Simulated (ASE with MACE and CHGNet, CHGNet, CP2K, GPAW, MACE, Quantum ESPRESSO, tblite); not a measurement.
## Machine-learned potentials on twisted graphene monolayer on bilayer, 21.79° (42 atoms): settings against a plane-wave reference

Wanted: machine-learned potentials inputs and outputs for twisted graphene monolayer on bilayer, 21.79° (42 atoms), checked against a plane-wave reference.

Program: ASE with MACE and CHGNet. Level of theory: the method is named at each step. Results are calculated unless marked as measured.

## 1. The starting structure

The cell holds 42 atoms: 42 C. Cell: a = 6.508 Å, b = 6.509 Å, c = 20.690 Å, α = 90.0°, β = 90.0°, γ = 120.0°. It derives from C (graphene). Graphene (a = 2.46 Å) under graphene (a = 2.46 Å), monolayer on bilayer, commensurate cell of 7 unit cells a layer, twist 21.79 deg; facing planes 3.32, 3.37 Å apart as built; 14 Å of vacuum; minimised with a classical potential. Then every atom was moved at random, 0.03 Å r.m.s. a Cartesian component. Regions: layer 1, 14 atoms (14 C); layer 2, 14 atoms (14 C); layer 3, 14 atoms (14 C). Vacuum lies along c.

The yardstick, on the same geometry:

* method: Kohn-Sham DFT, PBE, SSSP efficiency 1.3.0 pseudopotentials, plane waves (Quantum ESPRESSO 7.5); sssp-pbe-1.3.0-efficiency, cutoffs 45/360 Ry, Γ point
* r.m.s. force component: 1.523 eV/Å
* longest force: 6.137 eV/Å
* time: 42 s on 4 MPI ranks of Intel Xeon Platinum 8488C (Sapphire Rapids), shared host
* CPU time: 2.7 min

## 2. MACE MP-0b3 medium potential

Method: machine-learned interatomic potential MACE MP-0b3 medium, trained on PBE(+U) plane-wave data.

The input, run.py:

```python
import numpy as np
from ase.io import read
import mlip  # loads the published weights by name

atoms = read("structure.xyz")
atoms.calc = mlip.calc("mace-mp-0b3-medium")
energy = atoms.get_potential_energy()
forces = atoms.get_forces()
print(f"energy {energy:.6f} eV")
print("forces (eV/A)")
for i, (a, f) in enumerate(zip(atoms, forces)):
    print(f"{i:4d} {a.symbol:2s} {f[0]:10.5f} {f[1]:10.5f} {f[2]:10.5f}")
```

The input, structure.xyz:

```xyz
42
Lattice="6.50850 0.00000 0.00000 -3.25425 5.63653 0.00000 0.00000 0.00000 20.69000" Properties=species:S:1:pos:R:3 pbc="T T T"
C 0.46751 1.35130 6.87756
C 1.38996 0.27044 6.95970
C -0.01058 3.81035 6.95639
C 0.91090 2.72791 6.91832
C 2.82222 0.53660 6.94977
C 0.44730 5.04802 6.91791
C 2.31117 2.97958 6.96963
C 3.25705 1.87708 6.94191
C 1.85827 5.38035 6.93053
C 2.77711 4.30721 6.96260
C 4.60828 2.15992 6.96756
C 5.59139 1.09304 6.94274
C -2.35556 4.54237 7.02115
C -1.43229 3.45671 6.96032
C 0.88646 2.66529 10.34521
C 1.85398 1.57659 10.35162
C 0.46777 5.07829 10.35245
C 1.40958 4.06174 10.30714
C 3.27820 1.81823 10.30776
C 4.23085 0.75405 10.32348
C 2.80386 4.32886 10.34066
C 3.75850 3.18436 10.29865
C 5.59220 1.08475 10.29514
C 6.49597 0.00682 10.34790
C -1.42530 3.47909 10.41348
C -0.46184 2.40218 10.34003
C 1.41300 0.23572 10.38100
C -0.93983 4.80176 10.34107
C -0.47528 5.07305 13.73526
C 0.01884 3.76109 13.78078
C 0.96118 1.05121 13.71313
C -1.88802 5.37888 13.74292
C 1.39825 3.45040 13.68168
C 1.83065 2.13805 13.70444
C 5.10943 0.21532 13.75595
C 2.28660 4.53476 13.73237
C 3.21546 1.89500 13.69802
C 3.73233 0.53192 13.74499
C 3.70630 4.32147 13.69926
C 4.14653 2.93105 13.74644
C -0.91584 2.69420 13.71913
C -0.47200 1.38050 13.68499
```

Run with:

```
OMP_NUM_THREADS=1 python run.py > output.txt
```

Output:

```text
energy -383.838652 eV
forces (eV/A)
   0 C     0.09510    0.62731    0.69092
   1 C     0.65593   -0.26917   -0.14932
   2 C    -1.78044   -4.57434   -0.32672
   3 C     0.73653   -0.95836    0.02313
   4 C    -2.03721   -0.49637   -0.21405
   5 C     1.74197    4.80556    0.26837
   6 C    -0.26855   -1.10963   -0.45695
   7 C    -1.48585    0.31851    0.24605
   8 C    -0.14597   -0.06607   -0.00516
   9 C    -0.28504    0.03762    0.20830
  10 C     2.06577   -1.07461   -0.26673
  11 C    -1.27092   -0.65322   -0.36619
  12 C     1.27741    1.02396   -0.67899
  13 C     0.70916    2.37597    0.40009
  14 C     3.22624    0.94164   -0.22026
  15 C     0.49531    0.60236   -0.13542
  16 C    -0.04514    0.08674   -0.39782
  17 C    -0.46934   -2.75677    0.53296
  18 C    -0.40615    1.20465    0.11968
  19 C    -1.90539    1.47901   -0.14037
  20 C    -0.10495   -2.47459   -0.47287
  21 C    -3.06817    0.63247    0.70422
  22 C    -0.00719   -1.24463    0.46868
  23 C     1.75903    0.06591   -0.03769
[...]
34 C    -0.17102    3.07256   -0.38383
  35 C     1.83690    0.00189   -0.29103
  36 C     1.48285   -1.48790    0.46826
  37 C    -1.50732   -0.37606   -0.12400
  38 C    -0.74101   -2.00167    0.61047
  39 C     1.27149    1.98372   -0.53619
  40 C    -1.51241   -0.30146    0.36866
  41 C     0.77405   -2.84566    0.59577
```

Banners, paths, timers and routine set-up lines are dropped from the logs unmarked, and long logs keep their key lines alone; longer cuts are marked.

Numbers from this run, and their distance from the reference:

| Item | Value |
| --- | --- |
| r.m.s. force component | 1.284 eV/Å |
| r.m.s. difference of force components | 270.5 meV/Å |
| longest difference of force vectors | 1024 meV/Å |
| force difference over r.m.s. force | 17.75 % |
| slope of forces against the reference's | 0.8392 |
| correlation of force components | 0.996 |

A closer look about C2, picked at random: 10 atoms, nearest first, numbered in the order of the input, with positions taken from that point.

```csv
atom,x,y,z,distance (Å),bonds,Fx,Fy,Fz (eV/Å)
C2,0.00,0.00,0.00,0.00,3,0.66,-0.27,-0.15
C1,-0.92,1.08,-0.08,1.42,3,0.10,0.63,0.69
C13,-0.49,-1.36,0.06,1.45,3,1.28,1.02,-0.68
C5,1.43,0.27,-0.01,1.46,3,-2.04,-0.50,-0.21
C12,-2.31,0.82,-0.02,2.45,3,-1.27,-0.65,-0.37
C10,-1.87,-1.60,0.00,2.46,3,-0.29,0.04,0.21
C8,1.87,1.61,-0.02,2.46,3,-1.49,0.32,0.25
C6,2.31,-0.86,-0.04,2.47,3,1.74,4.81,0.27
C14,0.43,-2.45,0.00,2.49,3,0.71,2.38,0.40
C4,-0.48,2.46,-0.04,2.50,3,0.74,-0.96,0.02
```

Atoms are counted from 1 here, from 0 in the log.

Forces lie 18 % from the reference's.

## 3. CHGNet 0.3.0 potential

Method: machine-learned interatomic potential CHGNet 0.3.0, trained on PBE(+U) plane-wave data.

run.py, as its differences from that of step 2:

```diff
@@ -5,3 +5,3 @@
 atoms = read("structure.xyz")
-atoms.calc = mlip.calc("mace-mp-0b3-medium")
+atoms.calc = mlip.calc("chgnet-0.3.0")
 energy = atoms.get_potential_energy()
```

structure.xyz is that of step 2.

Output:

```text
CHGNet v0.3.0 initialized with 412,525 parameters
CHGNet will run on cpu
energy -384.232880 eV
forces (eV/A)
   0 C    -0.03714    0.46153    0.40366
   1 C     0.60248   -0.18190   -0.11315
   2 C    -1.83040   -4.40132   -0.08311
   3 C     0.90435   -0.81847    0.01255
   4 C    -1.96674   -0.28806   -0.11129
   5 C     1.80937    4.50493    0.05146
   6 C    -0.51775   -0.89863   -0.26534
   7 C    -1.41314    0.23477    0.05659
   8 C     0.02409    0.14036    0.00604
   9 C    -0.25226   -0.07699    0.00685
  10 C     1.92149   -0.88657   -0.16476
  11 C    -0.93646   -0.88046   -0.18420
  12 C     1.23112    0.97051   -0.45726
  13 C     0.45469    2.12930    0.10943
  14 C     2.70204    0.91349   -0.09567
  15 C     0.45406    0.52155   -0.12737
  16 C     0.24028    0.01665   -0.12596
  17 C    -0.53965   -2.52243    0.26527
  18 C    -0.35666    1.02728    0.16876
  19 C    -1.67685    1.31465   -0.04167
  20 C    -0.06142   -2.01814   -0.17576
  21 C    -2.56621    0.55562    0.27688
  22 C    -0.12559   -1.06688    0.25300
  23 C     1.46499   -0.23659   -0.03470
[...]
34 C    -0.14498    2.93380   -0.26797
  35 C     1.67527    0.14131   -0.06939
  36 C     1.57772   -1.20974    0.21831
  37 C    -1.34378   -0.55253   -0.03907
  38 C    -0.67015   -1.93075    0.31807
  39 C     0.90948    1.86531   -0.23357
  40 C    -1.27112   -0.52744    0.15512
  41 C     0.66482   -2.51402    0.44860
```

Against the reference:

| Item | Value |
| --- | --- |
| r.m.s. force component | 1.154 eV/Å |
| r.m.s. difference of force components | 463.8 meV/Å |
| longest difference of force vectors | 1486 meV/Å |
| force difference over r.m.s. force | 30.44 % |
| slope of forces against the reference's | 0.7405 |
| correlation of force components | 0.9777 |

Against the first run (18 %), the force difference from the reference is 30 %.

## 4. MACE MPA-0 medium potential

Method: machine-learned interatomic potential MACE MPA-0 medium, trained on PBE(+U) plane-wave data.

run.py, as its differences from that of step 3:

```diff
@@ -5,3 +5,3 @@
 atoms = read("structure.xyz")
-atoms.calc = mlip.calc("chgnet-0.3.0")
+atoms.calc = mlip.calc("mace-mpa-0-medium")
 energy = atoms.get_potential_energy()
```

structure.xyz is that of step 3.

Output:

```text
energy -384.879729 eV
forces (eV/A)
   0 C     0.07043    0.78635    0.64892
   1 C     0.73398   -0.33000   -0.11146
   2 C    -2.14193   -5.56601   -0.27456
   3 C     0.88527   -1.08719    0.07948
   4 C    -2.20385   -0.54812   -0.18870
   5 C     2.08318    5.86268    0.25765
   6 C    -0.36125   -1.12932   -0.46857
   7 C    -1.66630    0.31977    0.21850
   8 C    -0.14448   -0.13049   -0.00136
   9 C    -0.29153    0.01144    0.19679
  10 C     2.42402   -1.21623   -0.29151
  11 C    -1.50172   -0.73025   -0.28248
  12 C     1.35950    1.06881   -0.70836
  13 C     0.76348    2.68562    0.38064
  14 C     3.51479    1.03002   -0.20107
  15 C     0.57289    0.67145   -0.13530
  16 C    -0.01872    0.09336   -0.34410
  17 C    -0.44270   -3.02840    0.44392
  18 C    -0.44736    1.29821    0.12494
  19 C    -2.06669    1.62799   -0.12830
  20 C    -0.17582   -2.64751   -0.40222
  21 C    -3.43843    0.61624    0.57479
  22 C    -0.02037   -1.39024    0.38559
  23 C     1.97802    0.14125   -0.00991
[...]
34 C    -0.24854    3.36775   -0.36127
  35 C     2.15869   -0.03177   -0.30911
  36 C     1.61514   -1.65616    0.45544
  37 C    -1.73702   -0.43126   -0.18535
  38 C    -0.84623   -2.19173    0.59081
  39 C     1.38797    2.25248   -0.50680
  40 C    -1.61763   -0.29086    0.36181
  41 C     0.94650   -3.16515    0.55025
```

Against the reference:

```yaml
r_m_s_force_component: 1.455 eV/Å
r_m_s_difference_of_force_components: 168.6 meV/Å
longest_difference_of_force_vectors: 571.9 meV/Å
force_difference_over_r_m_s_force: 11.07 %
slope_of_forces_against_the_reference_s: 0.9501
correlation_of_force_components: 0.9946
```

Against the first run (18 %), the force difference from the reference is 11 %.

## 5. Side by side

Differences are against the plane-wave reference, forces as r.m.s. over components; share is that over the reference's r.m.s. force, slope the least-squares factor from reference forces to these. Total energies of different programs have different zeros and aren't compared.

```csv
run,"Δ force, r.m.s. (meV/Å)",share (%),slope,cores,CPU time,memory (GiB)
reference,-,-,-,4,2.7 min,1.1
MACE MP-0b3 medium potential,270,17.8,0.839,1,-,-
CHGNet 0.3.0 potential,464,30.4,0.741,1,-,-
MACE MPA-0 medium potential,169,11.1,0.950,1,-,-
```

CPU time is summed over cores on a shared host, where runs went side by side, so it is rough. Memory under MPI is the largest rank's times the ranks.

## 6. Outcome

- nearest in forces: MACE MPA-0 medium potential, 11 %

In words: Machine-learned potentials differ by 11 % (MACE MPA-0 medium potential) to 30 % (CHGNet 0.3.0 potential); they were trained on other programs' data. Among those trained on PBE data the slope goes as low as 0.74, which softening far from their training structures can give, though the reference's k-sampling is untested too. Machine-learned potentials mimic data converged in k, so the reference's own k-point error enters their differences. The cell is under 6 Å thick along two periodic directions, so every atom has periodic images of itself close by, which move with it and show among its neighbours and in g(r). The reference's PBE has no dispersion term, which matters for the binding between molecules or layers. One k-point is far too coarse for the carbon or group-IV sheet, and it can put spurious forces of up to about 1 eV/Å on the sheet's atoms. The electronic-structure runs sample only Γ, in a cell whose shortest periodic width is 6 Å.

[Also dropped from logs without a mark: logging warnings of Python, and SIESTA's first energy breakdown and zero terms.]

[Logs are printed without paths, hosts, clocks, repeated set-up lines and the standing remarks that a program may print on its own settings, such as how far it seeks lower states.]

[Hosts, paths, dates, database ids (printed as entryN), source tags and the programs' standing remarks are cut or masked in the printed files.]
